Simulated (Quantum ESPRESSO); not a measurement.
Entries from a set of simulations; values are calculated unless marked as measured.

### Be3Sb (Pm-3m): zone-centre phonons

The structure is cubic, space group Pm-3m (No. 221). The conventional cell has a = 3.678 Å, b = 3.678 Å, c = 3.678 Å, α = 90.00°, β = 90.00°, γ = 90.00°. Nearest to Sb lie 12 Be at 2.60 Å. Nearest to Be lie 4 Sb at 2.60 Å and 8 Be at 2.60 Å. Farther neighbours are not listed.

```
Sb Be
1.0
     3.67828    0.00000    0.00000
     0.00000    3.67828    0.00000
     0.00000    0.00000    3.67828
Sb Be
1 3
Direct
  0.00000 0.00000 0.00000
  0.00000 0.50000 0.50000
  0.50000 0.00000 0.50000
  0.50000 0.50000 0.00000
```

- method: DFT LDA, scalar-relativistic, plane waves, PseudoDojo norm-conserving pseudopotentials
- program: Quantum ESPRESSO 7.5
- settings of one run: cutoff 76 Ry, 8×8×8 k-mesh, Marzari-Vanderbilt occupations, smearing width 0.02 Ry, response threshold 1.00e-18, q point (0, 0, 0)
- notes: The structure was built from a prototype and need not be the compound’s stable phase. These are harmonic frequencies at zero temperature: anharmonic shifts and linewidths and thermal expansion are left out. Spin-orbit coupling is left out, which can matter for the heavy elements here. In a metal the frequencies hang on the k mesh and the smearing, most of all near Kohn anomalies. The runs are without spin polarisation, although the cell has an odd electron count or an open d or f shell, so a magnetic state was not tested. The relaxation ran at 76 Ry, under the 88 Ry recommended for these files; the stress of so short a basis can leave the cell about one per cent too small.
- space group after relaxation: Pm-3m
- volume per atom: 12.4 Å³
- highest optical zone-centre mode (no LO-TO term): 345.1 cm⁻¹
- lowest optical zone-centre mode: -217.6 cm⁻¹
- imaginary optical modes at the zone centre (no q mesh in this session): yes

At the LDA level the optical modes of Be3Sb (Pm-3m) at the zone centre run from 218i to 345 cm⁻¹, so the structure is a saddle point, with 3 modes beyond 10i cm⁻¹ there. Of the 9 optical modes, 6 are infrared active alone and 3 are silent.

Measured cost of this study's runs, whether or not they are used above (LDA, Be3Sb, 4 atoms, cutoff 76 Ry), on shared hosts:

| program | run | k-mesh | hardware | runs | wall time |
| --- | --- | --- | --- | --- | --- |
| Quantum ESPRESSO's pw.x | SCF | 6×6×6 | 4 MPI ranks of Arm Neoverse V1 | 1 | 4.9 s |
| Quantum ESPRESSO's pw.x | cell relaxation | 8×8×8 | 4 MPI ranks of Arm Neoverse V1 | 1 | 35 s |
| Quantum ESPRESSO's pw.x | SCF | 8×8×8 | 4 MPI ranks of Arm Neoverse V1 | 1 | 10 s |
| Quantum ESPRESSO's ph.x | phonons by linear response | 8×8×8 | 4 MPI ranks of Arm Neoverse V1 | 1 | 4.9 min |
| Quantum ESPRESSO's dynmat.x | zone-centre modes, IR and Raman | 8×8×8 | 1 thread of Arm Neoverse V1 | 2 | 0.45 to 0.46 s each |
| Quantum ESPRESSO's dynmat.x | zone-centre modes, IR and Raman (altered settings) | 8×8×8 | 1 thread of Arm Neoverse V1 | 1 | 0.45 s |

Each time is that of one step. Some steps read the files of earlier runs, which need not all be listed here.

[Host names and launcher messages were left out of these logs when they were recorded.]

[Logs are printed without paths, hosts, clocks, repeated set-up lines and the standing remarks that a program may print on its own settings, such as how far it seeks lower states.]

[Hosts, paths, dates, database ids (printed as entryN), source tags and the programs' standing remarks are cut or masked in the printed files.]
